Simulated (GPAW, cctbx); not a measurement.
## How far are the atoms of Al3GaN4 from free atoms?

Question: by how much does bonding change the structure factors of Al3GaN4?

The cell is our own: ordered zincblende alloy in the eight-atom cube, 3 of 4 Ga sites given to Al. All numbers below are calculated.

**1. Find the equilibrium geometry**

The density hangs on the geometry, so cell and atoms are relaxed first, with the symmetry held. The cutoff is set higher than for the density because stress converges slowly with plane waves.

Settings: GPAW 26.7.0, PBE, 900 eV, 5×5×5 k-points, Fermi–Dirac width 0.02 eV, BFGS to 0.02 eV/Å.

```text
cell
1.0
     4.437500000    0.000000000    0.000000000
     0.000000000    4.437500000    0.000000000
     0.000000000    0.000000000    4.437500000
Al N Ga
3 4 1
Direct
0.000000000 0.000000000 0.500000000
0.000000000 0.500000000 0.000000000
0.500000000 0.000000000 0.000000000
0.250000000 0.250000000 0.750000000
0.250000000 0.750000000 0.250000000
0.750000000 0.250000000 0.250000000
0.750000000 0.750000000 0.750000000
0.500000000 0.500000000 0.500000000
```

```console
$ OMP_NUM_THREADS=1 mpirun -n 4 gpaw python run.py > gpaw.log
```

```text
BFGS:    0      -56.421140        1.639285
BFGS:    1      -56.544400        0.942487
BFGS:    2      -56.612285        0.138825
BFGS:    3      -56.613948        0.123404
BFGS:    4      -56.615223        0.102113
BFGS:    5      -56.617525        0.090782
BFGS:    6      -56.618828        0.064996
BFGS:    7      -56.619294        0.015522
cell  4.4592 4.4592 4.4592  90.00 90.00 90.00
volume 88.668 A^3, largest force 0.009 eV/A, largest stress 0.06 GPa
```

After 7 steps the volume has changed by +1.5 % and the energy by -0.198 eV; the largest stress left is 0.06 GPa. It took 47 s on 4 cores of Arm Neoverse V2 (shared host), peak memory 0.95 GiB.

Relaxed structure: P-43m (no. 215), a = 4.4592 Å, b = 4.4592 Å, c = 4.4592 Å, α = 90.00°, β = 90.00°, γ = 90.00°.

```csv
atom,mult.,x,y,z
Ga1,1,1/2,1/2,1/2
Al1,3,0,0,1/2
N1,4,0.2424,0.2424,0.7576
```

**2. The all-electron density**

X-rays see the whole electron density, so the PAW density is rebuilt with its core regions. Subtracting spherical free atoms from the same code cancels the cores and leaves the deformation density Δρ, the part due to bonding.

Settings: PBE, 600 eV, 5×5×5 k-points, Fermi–Dirac width 0.02 eV; primitive cell of 8 atoms.

```console
$ OMP_NUM_THREADS=1 mpirun -n 4 gpaw python run.py > gpaw.log
```

```text
|iter:   1|       0s |  -63.605027 | -0.21 |       |
|iter:   2|       1s |  -61.557904 | -1.61 | -0.56 |
|iter:   3|       1s |  -55.874200 | -0.28 | -0.61 |
...
|iter:   7|       3s |  -55.926510c| -6.01 | -3.05 |
|iter:   8|       4s |  -55.926511c| -7.40c| -3.91 |
|iter:   9|       4s |  -55.926511c| -7.63c| -4.61c|
```

```text
grid (54, 54, 54)  electrons 98.000  moved by bonding 2.530 e
deformation density beyond 0.5 A of the nuclei: max 0.288, min -0.111 e/A^3
atom        x       y       z   Voronoi charge  moment
Ga1    0.5000  0.5000  0.5000      0.485       0.00
Al2    0.0000  0.0000  0.5000      0.435       0.00
Al3    0.0000  0.5000  0.0000      0.435       0.00
Al4    0.5000  0.0000  0.0000      0.435       0.00
N 5    0.2424  0.2424  0.7576     -0.447       0.00
N 6    0.2424  0.7576  0.2424     -0.447       0.00
N 7    0.7576  0.2424  0.2424     -0.447       0.00
N 8    0.7576  0.7576  0.7576     -0.447       0.00
mean inner potential of superposed free atoms 18.331 V
total magnetic moment 0.000 muB
```

Deformation density in a plane through the shortest contact of the Al atom at the origin, in 0.01 e/Å³ (clipped at ±99); x from -1.6 to 3.5 Å, y from 2.4 down to -2.4 Å:

```text
  0   8   6  11  15  10   1  -3  -4  -4  -4  -5  -6  -8  -7  -5
  4  16   .   .   .   5   1  -3  -4  -4  -4  -4  -5  -5  -5  -5
  3  14   8   .   .   6   1  -3  -4  -4  -4  -4  -5  -5  -5  -5
  0   8  12  23  25  13   0  -4  -4  -3  -2  -1  -2  -4  -5  -5
 -3   0   4  10  10   1  -6  -4   0   3   4   8   7   0  -3  -4
 -5  -6  -7  -6  -3   .  -6   1  14  12   .  15  13   5  -2  -4
 -5  -7 -11  -8   .   .   .   7  25   .   .   .   8   5  -1  -4
 -5  -6  -8  -8  -5   .  -6   2  16  15   .   9   9   4  -2  -4
 -4  -4  -5  -6  -8 -11 -10  -4   3   9  13  16   9   0  -4  -3
 -4  -4  -4  -4  -6  -7  -7  -5  -2   0   0  -4  -8  -9  -7  -1
 -4  -4  -4  -4  -5  -5  -5  -5  -5  -6  -8  -3   .   .  -8   5
 -4  -4  -4  -4  -4  -5  -5  -5  -5  -7  -8   .   .   .  -8   8
 -4  -3  -2  -1  -1  -3  -5  -5  -4  -5  -8  -9  -4  -6  -6   4
```

Atoms in or within 0.15 Å of the plane: Ga (2.5, -1.9), Al (0.0, 0.0), N (1.9, 0.0), N (-0.5, 1.8) Å. Dots mark points within about 0.45 Å of a nucleus; large values next to them are atomic features.

N gains most (-0.45 e) and Ga loses most (+0.48 e); N is the most electronegative element, but the order of the others doesn't follow electronegativity. Such charges fall far short of formal ones, since overlapping free atoms already put density on their neighbours. Along the shortest contact from the Al atom at the map's origin, Al–N at 1.91 Å, Δρ is +0.17 e/Å³ at the midpoint and highest, +0.29, 1.37 Å from Al (points within 0.5 Å of a nucleus left out): the build-up leans to one atom, as in a polar bond or on the flank of an anion. At the midpoints of other shortest contacts it is +0.09 (Ga–N, 1.99 Å), -0.05 (N–N, 3.06 Å), +0.02 (Ga–Al, 3.15 Å) and +0.04 (Al–Al, 3.15 Å) e/Å³. Point values carry grid noise of about 0.01 e/Å³. The run needed 9 iterations, 9 s.

**3. From the density to structure factors**

The Fourier components of Δρ, added to those of the free atoms, give the static X-ray structure factors; the Mott–Bethe relation turns them into the Fourier components V of the potential that fast electrons feel.

```text
static structure factors of the conventional cell: F in electrons, V (Mott-Bethe) in volts
   h  k  l      d  |F| table  |F| free   |F| DFT   change   |V| free  |V| DFT  change %
   0  1  0  4.4592    16.149    16.144    15.992   -0.152     0.527    0.683     29.7
   0  1  1  3.1531    16.606    16.602    16.543   -0.059     0.752    0.782      4.1
   1  1  1  2.5745    56.043    56.026    56.611    0.585     6.693    6.430     -3.9
   0  2  0  2.2296    33.820    33.804    32.704   -1.100     2.139    2.422     13.2
   0  2  1  1.9942    15.439    15.357    15.442    0.084     0.818    0.801     -2.1
   1  2  1  1.8205    14.217    14.127    14.155    0.028     0.702    0.692     -1.4
   0  2  2  1.5766    56.028    55.870    55.995    0.125     5.380    5.364     -0.3
   1  2  2  1.4864    12.278    12.200    12.195   -0.005     0.511    0.512      0.2
   0  3  0  1.4864    14.469    14.392    14.472    0.080     0.871    0.862     -1.0
   0  3  1  1.4101    12.357    12.288    12.378    0.090     0.567    0.558     -1.6
   1  3  1  1.3445    41.641    41.497    41.421   -0.076     3.225    3.238      0.4
   2  2  2  1.2873    29.564    29.392    29.763    0.371     1.113    1.082     -2.7
   0  3  2  1.2368    10.061    10.012    10.017    0.005     0.315    0.315     -0.1
   1  3  2  1.1918    11.216    11.179    11.197    0.018     0.534    0.533     -0.2
```

The largest X-ray change is -1.10 e on 020, 3.3 % of |F|. For electrons V goes as (Z − F)/g², so a change of F counts against Z − F, which is small at low angle and wherever the atoms' terms cancel: |V| of 010 moves by +29.7 % (0.53 to 0.68 V) against -0.9 % in |F|. The last three rows still change by up to 0.37 e, so the effect has not died out in this range. The tabulated Hartree–Fock atoms differ from the free DFT atoms by up to 0.17 e, so the choice of reference atom matters too.

**4. Answer**

Bonding moves 2.53 e in the primitive cell of Al3GaN4 and changes the structure factors of the conventional cell in the table above by at most 1.10 e (020, 3.3 %). The shortest bond, Al–N, has Δρ = +0.17 e/Å³ at its midpoint, on a slope that rises towards one atom. Limits: static density, frozen cores, no spin–orbit coupling.

[Outputs are excerpts: Python notices, other lines and further rows are left out; steps that failed or that the build refused (PBEsol, TPSS) are not shown.]

[Logs are printed without paths, hosts, clocks, repeated set-up lines and the standing remarks that a program may print on its own settings, such as how far it seeks lower states.]
